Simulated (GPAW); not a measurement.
# Screening of a field by 1T-BiTeI monolayer

Wanted: the out-of-plane polarisability of 1T-BiTeI monolayer.

Program: GPAW 26.7.0. Level of theory: GPAW, PAW setups; layer in a repeated cell with vacuum, relaxation of atoms and in-plane cell, in the first sound run; inputs show where later runs differ. Results are calculated unless marked as measured.

**1. Starting point**

The cell holds 3 atoms: 1 I, 1 Bi and 1 Te. Its edges and angles: a = 4.377 Å, b = 4.377 Å, c = 21.226 Å, α = 90.0°, β = 90.0°, γ = 120.0°. Vacuum lies along c.

**2. Relaxation**

The atoms are relaxed first, since the surface dipole, and with it the work function, follows the positions of the outer layers.

Contents of run.py:

```python
import json
import numpy as np
from ase import Atoms
from ase.filters import FrechetCellFilter
from ase.optimize import BFGS
from gpaw import GPAW, PW

slab = Atoms(
    ['I', 'Bi', 'Te'],
    positions=[
        [2.18863, 1.26360, 9.00000],
        [0.00000, 0.00000, 10.68506],
        [-0.00000, 2.52721, 12.22565]],
    cell=[[4.37725, 0.0, 0.0], [-2.18862, 3.79081, 0.0], [0.0, 0.0, 21.2256]],
    pbc=[True, True, True])

slab.calc = GPAW(mode=PW(600), xc='PBE', kpts={'size': (9, 9, 1), 'gamma': True},
                 occupations={'name': 'fermi-dirac', 'width': 0.05}, nbands='160%',
                 convergence={'density': 1e-05}, maxiter=200,
                 symmetry={'tolerance': 1e-3}, txt='slab.txt')
result = {}
# The in-plane cell is free; stress needs a cell that repeats along all three vectors
path = []
opt = BFGS(FrechetCellFilter(slab, mask=[1, 1, 0, 0, 0, 1]), maxstep=0.2)
opt.attach(lambda: path.append((slab.get_potential_energy(), slab.positions.tolist(), slab.get_forces().tolist())))
result['relaxed'] = bool(opt.run(fmax=0.02, steps=45))
result['path'] = path
result['cell'] = slab.cell.tolist()
print('in-plane lattice', slab.cell.cellpar().round(4)[[0, 1, 5]])
energy = slab.get_potential_energy()
fermi = slab.calc.get_fermi_level()
v = slab.calc.get_electrostatic_potential().mean((0, 1)) - fermi
n = slab.calc.get_pseudo_density().mean((0, 1))
L = slab.cell[2, 2]
z = np.arange(len(v)) * L / len(v)
low, high = slab.positions[:, 2].min(), slab.positions[:, 2].max()
below, above = np.interp([low - 6.8, high + 6.8], z, v)
slopes = [np.interp(x, z, np.gradient(v, z)) for x in (low - 6.8, high + 6.8)]
eps = np.array([[slab.calc.get_eigenvalues(k, s) for k in range(len(slab.calc.get_ibz_k_points()))]
                for s in range(slab.calc.get_number_of_spins())]) - fermi
top, bottom = eps[eps < 0].max(), eps[eps > 0].min()
dipole = slab.get_dipole_moment()[2]
print(f'energy {energy:.4f} eV, Fermi level {fermi:.4f} eV, dipole {dipole:.5f} e A')
print(f'potential 6.8 A off the faces, from the Fermi level: lower {below:.4f} eV, upper {above:.4f} eV')
print(f'slope of the potential there: lower {slopes[0]:.5f}, upper {slopes[1]:.5f} eV/A')
print(f'nearest levels on the mesh: {top:.4f} and {bottom:.4f} eV')
print('magnetic moment', round(slab.get_magnetic_moment(), 3))
result.update(energy=energy, fermi=fermi, dipole=dipole, below=below, above=above, slopes=slopes, edges=[top, bottom],
              z=z.tolist(), v=v.tolist(), n=n.tolist(), positions=slab.positions.tolist(),
              forces=slab.get_forces(apply_constraint=False).tolist(), moments=slab.get_magnetic_moments().tolist())
json.dump(result, open('result.json', 'w'))
```

On the command line:

```console
$ OMP_NUM_THREADS=1 OPENBLAS_NUM_THREADS=1 python run.py
```

Log:

```text
Step          Energy          fmax
BFGS:    0       -9.975455        1.971479
BFGS:    1      -10.117736        1.633387
BFGS:    2      -10.411109        0.516927
BFGS:    3      -10.427402        0.300284
BFGS:    4      -10.432512        0.271110
BFGS:    5      -10.440165        0.316707
BFGS:    6      -10.452113        0.300934
BFGS:    7      -10.462887        0.285257
BFGS:    8      -10.469968        0.319510
BFGS:    9      -10.473980        0.242524
BFGS:   10      -10.476240        0.146140
BFGS:   11      -10.477681        0.055563
BFGS:   12      -10.478052        0.012777
in-plane lattice [  4.4186   4.4186 119.9999]
energy -10.4781 eV, Fermi level -1.9710 eV, dipole 0.04794 e A
potential 6.8 A off the faces, from the Fermi level: lower 5.0751 eV, upper 4.9817 eV
slope of the potential there: lower 0.02426, upper 0.02423 eV/A
nearest levels on the mesh: -0.8101 and 0.7001 eV
magnetic moment 0.0
```

The job ended after 13 min (1 thread of Arm Neoverse V1, shared host; peak memory 0.5 GiB).

Numbers from this step:

```yaml
dipole_along_the_normal: 0.04794 e·Å
levels_nearest_the_fermi_level_on_the_mesh: -0.8101, 0.7001 eV from the Fermi level
```

The electrostatic potential energy of an electron (without an applied field's), less the Fermi level, planar mean by z:

| z (Å) | electrostatic potential energy of an electron (without an applied field's), less the Fermi level, planar mean (eV) |
| --- | --- |
| 0.0 | 5.03 |
| 0.5 | 5.04 |
| 1.0 | 5.05 |
| 1.5 | 5.07 |
| 2.0 | 5.08 |
| 2.5 | 5.09 |
| 3.0 | 5.10 |
| 3.5 | 5.11 |
| 4.0 | 5.13 |
| 4.5 | 5.14 |
| 5.0 | 5.15 |
| 5.5 | 5.16 |
| 6.0 | 5.16 |
| 6.5 | 5.12 |
| 7.0 | 4.88 |
| 7.5 | 3.82 |
| 8.0 | -0.469 |
| 8.5 | -10.2 |
| 9.0 | -8.44 |
| 9.5 | -0.962 |
| 10.0 | -2.04 |
| 10.5 | -10.3 |
| 11.0 | -10.9 |
| 11.5 | -4.09 |
| 12.0 | -6.70 |
| 12.5 | -11.9 |
| 13.0 | -3.48 |
| 13.5 | 2.49 |
| 14.0 | 4.26 |
| 14.5 | 4.72 |
| 15.0 | 4.84 |
| 15.5 | 4.88 |
| 16.0 | 4.90 |
| 16.5 | 4.91 |
| 17.0 | 4.93 |
| 17.5 | 4.94 |
| 18.0 | 4.95 |
| 18.5 | 4.96 |
| 19.0 | 4.98 |
| 19.5 | 4.99 |
| 20.0 | 5.00 |
| 20.5 | 5.01 |
| 21.0 | 5.02 |

The pseudo valence density, planar mean oscillates, so the rows of the table below give means over windows of 1 Å about each position, cut where the curve ends. Its maxima inside the range that stand out by 2 % of the span (Å: e/Å³): 8.1: 0.224, 9.2: 0.253, 10.8: 0.874, 12.9: 0.195. Its minima: 8.7: 0.111, 9.7: 0.187, 12.6: 0.0875.

Pseudo valence density, planar mean against z; means over each step:

z (Å), pseudo valence density, planar mean (e/Å³) and a bar:
```
        5      0.000 
        6      0.001 
        7      0.022 #
        8      0.163 ########
        9      0.190 ##########
       10      0.289 ##############
       11      0.599 ##############################
       12      0.209 ##########
       13      0.147 #######
       14      0.034 ##
       15      0.002 
       16      0.000 
       17      0.000
```

The relaxation lowered the energy of the cell by 0.503 eV (energies extrapolated to zero smearing; the optimiser's log prints free energies). The largest force left on a free atom is 0.013 eV/Å.

**3. Plane waves, PBE**

The work function is the vacuum plateau of the electrostatic potential less the Fermi level; a dipole layer lets the two faces have plateaus of their own.

This step: GPAW, PAW setups; slab in vacuum (GPAW 26.7.0).

The cell differs from the one that the last finished run ended in (c 21.226 → 21.772 Å).

run.py, as its differences from that of step 2:

```diff
@@ -3,4 +3,2 @@
 from ase import Atoms
-from ase.filters import FrechetCellFilter
-from ase.optimize import BFGS
 from gpaw import GPAW, PW
@@ -10,21 +8,14 @@
     positions=[
-        [2.18863, 1.26360, 9.00000],
-        [0.00000, 0.00000, 10.68506],
-        [-0.00000, 2.52721, 12.22565]],
-    cell=[[4.37725, 0.0, 0.0], [-2.18862, 3.79081, 0.0], [0.0, 0.0, 21.2256]],
-    pbc=[True, True, True])
+        [2.20931, 1.27554, 9.00000],
+        [0.00000, 0.00000, 11.06936],
+        [-0.00000, 2.55109, 12.77241]],
+    cell=[[4.41861, -0.0, 0.0], [-2.2093, 3.82663, 0.0], [0.0, 0.0, 21.7724]],
+    pbc=[True, True, False])
 
-slab.calc = GPAW(mode=PW(600), xc='PBE', kpts={'size': (9, 9, 1), 'gamma': True},
+slab.calc = GPAW(mode=PW(400), xc='PBE', kpts={'size': (9, 9, 1), 'gamma': True},
                  occupations={'name': 'fermi-dirac', 'width': 0.05}, nbands='160%',
                  convergence={'density': 1e-05}, maxiter=200,
+                 poissonsolver={'dipolelayer': 'xy'},
                  symmetry={'tolerance': 1e-3}, txt='slab.txt')
 result = {}
-# The in-plane cell is free; stress needs a cell that repeats along all three vectors
-path = []
-opt = BFGS(FrechetCellFilter(slab, mask=[1, 1, 0, 0, 0, 1]), maxstep=0.2)
-opt.attach(lambda: path.append((slab.get_potential_energy(), slab.positions.tolist(), slab.get_forces().tolist())))
-result['relaxed'] = bool(opt.run(fmax=0.02, steps=45))
-result['path'] = path
-result['cell'] = slab.cell.tolist()
-print('in-plane lattice', slab.cell.cellpar().round(4)[[0, 1, 5]])
 energy = slab.get_potential_energy()
```

Log:

```text
energy -10.4235 eV, Fermi level -2.0487 eV, dipole 0.03429 e A
potential 6.8 A off the faces, from the Fermi level: lower 5.2145 eV, upper 4.8457 eV
slope of the potential there: lower 0.00004, upper 0.00004 eV/A
nearest levels on the mesh: -0.8113 and 0.7010 eV
magnetic moment 0.0
```

Wall time 41 s (1 thread); peak memory 0.25 GiB.

Numbers from this step:

```yaml
dipole_along_the_normal: 0.03429 e·Å
levels_nearest_the_fermi_level_on_the_mesh: -0.8113, 0.7010 eV from the Fermi level
upper_work_function: 4.846 eV
lower_work_function: 5.214 eV
upper_ionisation_energy: 5.657 eV
```

Table of electrostatic potential energy of an electron (without an applied field's), less the Fermi level, planar mean by z:

```csv
z (Å),"electrostatic potential energy of an electron (without an applied field's), less the Fermi level, planar mean (eV)"
0,5.03
1,5.21
2,5.21
3,5.21
4,5.21
5,5.21
6,5.21
7,5.09
8,2.81
9,-11.9
10,-0.383
11,-12.5
12,-3.81
13,-9.62
14,3.44
15,4.76
16,4.84
17,4.85
18,4.85
19,4.85
20,4.85
21,4.85
```

The pseudo valence density, planar mean oscillates, so the rows of the table below give means over windows of 1 Å about each position, cut where the curve ends. Its maxima inside the range that stand out by 2 % of the span (Å: e/Å³): 8.5: 0.229, 9.5: 0.252, 11.0: 0.847, 13.3: 0.198. Its minima: 8.9: 0.119, 10.2: 0.191, 12.9: 0.0848.

Pseudo valence density, planar mean against z; means over each step:

```
z (Å)  pseudo valence density, planar mean (e/Å³)
    5                                      2.4e-5
    6                                      4.7e-4
    7                                     0.00908
    8                                       0.115
    9                                       0.179
   10                                       0.223
   11                                       0.625
   12                                       0.283
   13                                       0.146
   14                                      0.0700
   15                                     0.00526
   16                                      3.3e-4
   17                                      2.1e-5
```

The layer is gapped, so the Fermi level lies somewhere inside the gap, set by smearing and numerics, and these work functions are no property of the material; the band edges below the vacuum level are. The potential is flat to 3.9e-5 eV/Å where it is read, so the vacuum is wide enough.

**4. In a field**

A uniform field along the normal polarises the slab; the atoms stay fixed, so this is the electronic response alone.

run.py, as its differences from that of step 3:

```diff
@@ -4,2 +4,3 @@
 from gpaw import GPAW, PW
+from gpaw.external import ConstantElectricField
 
@@ -18,2 +19,3 @@
                  poissonsolver={'dipolelayer': 'xy'},
+                 external=ConstantElectricField(-0.2, [0, 0, 1]),
                  symmetry={'tolerance': 1e-3}, txt='slab.txt')
```

Log:

```text
energy -10.4278 eV, Fermi level -2.0637 eV, dipole -0.07824 e A
potential 6.8 A off the faces, from the Fermi level: lower 4.6310 eV, upper 5.4687 eV
slope of the potential there: lower -0.00008, upper -0.00009 eV/A
nearest levels on the mesh: -0.8159 and 0.7064 eV
magnetic moment 0.0
```

Elapsed: 2 min, on 1 thread; peak memory 0.39 GiB.

This step gave:

```yaml
dipole_along_the_normal: -0.07824 e·Å
levels_nearest_the_fermi_level_on_the_mesh: -0.8159, 0.7064 eV from the Fermi level
potential_below_the_slab_the_applied_field_s_own_ramp_left_out: 4.631 eV from the Fermi level
potential_above_the_slab_the_applied_field_s_own_ramp_left_out: 5.469 eV from the Fermi level
```

Electrostatic potential energy of an electron (without an applied field's), less the Fermi level, planar mean against z:

z (Å), electrostatic potential energy of an electron (without an applied field's), less the Fermi level, planar mean (eV) and a bar from the least value:
```
        0        5.0 #############################
        1        4.6 #############################
        2        4.6 #############################
        3        4.6 #############################
        4        4.6 #############################
        5        4.6 #############################
        6        4.6 #############################
        7        4.5 ############################
        8        2.3 #########################
        9      -12.3 
       10       -0.6 ####################
       11      -12.5 
       12       -3.6 ###############
       13       -9.2 ######
       14        4.0 ############################
       15        5.4 ##############################
       16        5.5 ##############################
       17        5.5 ##############################
       18        5.5 ##############################
       19        5.5 ##############################
       20        5.5 ##############################
       21        5.5 ##############################
```

Force by atom:

| atom | x (eV/Å) | y (eV/Å) | z (eV/Å) | size |
| --- | --- | --- | --- | --- |
| I1 | 0.0000 | 0.0000 | 0.0270 | 0.0270 |
| Bi2 | 0.0000 | 0.0000 | -0.0541 | 0.0541 |
| Te3 | 0.0000 | 0.0000 | 0.0266 | 0.0266 |

The dipole is now -0.0782 e Å, against 0.034 in the run without a field.

**5. Field on**

run.py, as its differences from that of step 4:

```diff
@@ -19,3 +19,3 @@
                  poissonsolver={'dipolelayer': 'xy'},
-                 external=ConstantElectricField(-0.2, [0, 0, 1]),
+                 external=ConstantElectricField(-0.1, [0, 0, 1]),
                  symmetry={'tolerance': 1e-3}, txt='slab.txt')
```

Log:

```text
energy -10.4228 eV, Fermi level -2.0558 eV, dipole -0.02186 e A
potential 6.8 A off the faces, from the Fermi level: lower 4.9223 eV, upper 5.1563 eV
slope of the potential there: lower -0.00002, upper -0.00002 eV/A
nearest levels on the mesh: -0.8135 and 0.7039 eV
magnetic moment 0.0
```

The job ended after 2.2 min (1 thread; peak memory 0.39 GiB).

This step gave:

- dipole along the normal: -0.02186 e·Å
- levels nearest the Fermi level on the mesh: -0.8135, 0.7039 eV from the Fermi level
- potential below the slab, the applied field's own ramp left out: 4.922 eV from the Fermi level
- potential above the slab, the applied field's own ramp left out: 5.156 eV from the Fermi level

The electrostatic potential energy of an electron (without an applied field's), less the Fermi level, planar mean by z:

```
z (Å)  electrostatic potential energy of an electron (without an applied field's), less the Fermi level, planar mean (eV)
  0.0                                                                                                                5.04
  0.5                                                                                                                4.92
  1.0                                                                                                                4.92
  1.5                                                                                                                4.92
  2.0                                                                                                                4.92
  2.5                                                                                                                4.92
  3.0                                                                                                                4.92
  3.5                                                                                                                4.92
  4.0                                                                                                                4.92
  4.5                                                                                                                4.92
  5.0                                                                                                                4.92
  5.5                                                                                                                4.92
  6.0                                                                                                                4.92
  6.5                                                                                                                4.90
  7.0                                                                                                                4.80
  7.5                                                                                                                4.38
  8.0                                                                                                                2.56
  8.5                                                                                                               -4.04
  9.0                                                                                                               -12.1
  9.5                                                                                                               -4.95
 10.0                                                                                                              -0.467
 10.5                                                                                                               -4.70
 11.0                                                                                                               -12.5
 11.5                                                                                                               -7.79
 12.0                                                                                                               -3.70
 12.5                                                                                                               -9.55
 13.0                                                                                                               -9.42
 13.5                                                                                                              -0.223
 14.0                                                                                                                3.72
 14.5                                                                                                                4.79
 15.0                                                                                                                5.06
 15.5                                                                                                                5.13
 16.0                                                                                                                5.15
 16.5                                                                                                                5.15
 17.0                                                                                                                5.16
 17.5                                                                                                                5.16
 18.0                                                                                                                5.16
 18.5                                                                                                                5.16
 19.0                                                                                                                5.16
 19.5                                                                                                                5.16
 20.0                                                                                                                5.16
 20.5                                                                                                                5.16
 21.0                                                                                                                5.16
 21.5                                                                                                                5.12
```

The dipole is now -0.0219 e Å, against 0.034 in the run without a field.

**6. Field on**

run.py, as its differences from that of step 5:

```diff
@@ -19,3 +19,3 @@
                  poissonsolver={'dipolelayer': 'xy'},
-                 external=ConstantElectricField(-0.1, [0, 0, 1]),
+                 external=ConstantElectricField(-0.05, [0, 0, 1]),
                  symmetry={'tolerance': 1e-3}, txt='slab.txt')
```

Log:

```text
energy -10.4224 eV, Fermi level -2.0519 eV, dipole 0.00630 e A
potential 6.8 A off the faces, from the Fermi level: lower 5.0680 eV, upper 5.0005 eV
slope of the potential there: lower 0.00001, upper 0.00001 eV/A
nearest levels on the mesh: -0.8126 and 0.7023 eV
magnetic moment 0.0
```

Elapsed: 2.2 min, on 1 thread; peak memory 0.39 GiB.

(Continued in part 2 of 2.)

[Logs are printed without paths, hosts, clocks, repeated set-up lines and the standing remarks that a program may print on its own settings, such as how far it seeks lower states.]

[Hosts, paths, dates, database ids (printed as entryN), source tags and the programs' standing remarks are cut or masked in the printed files.]
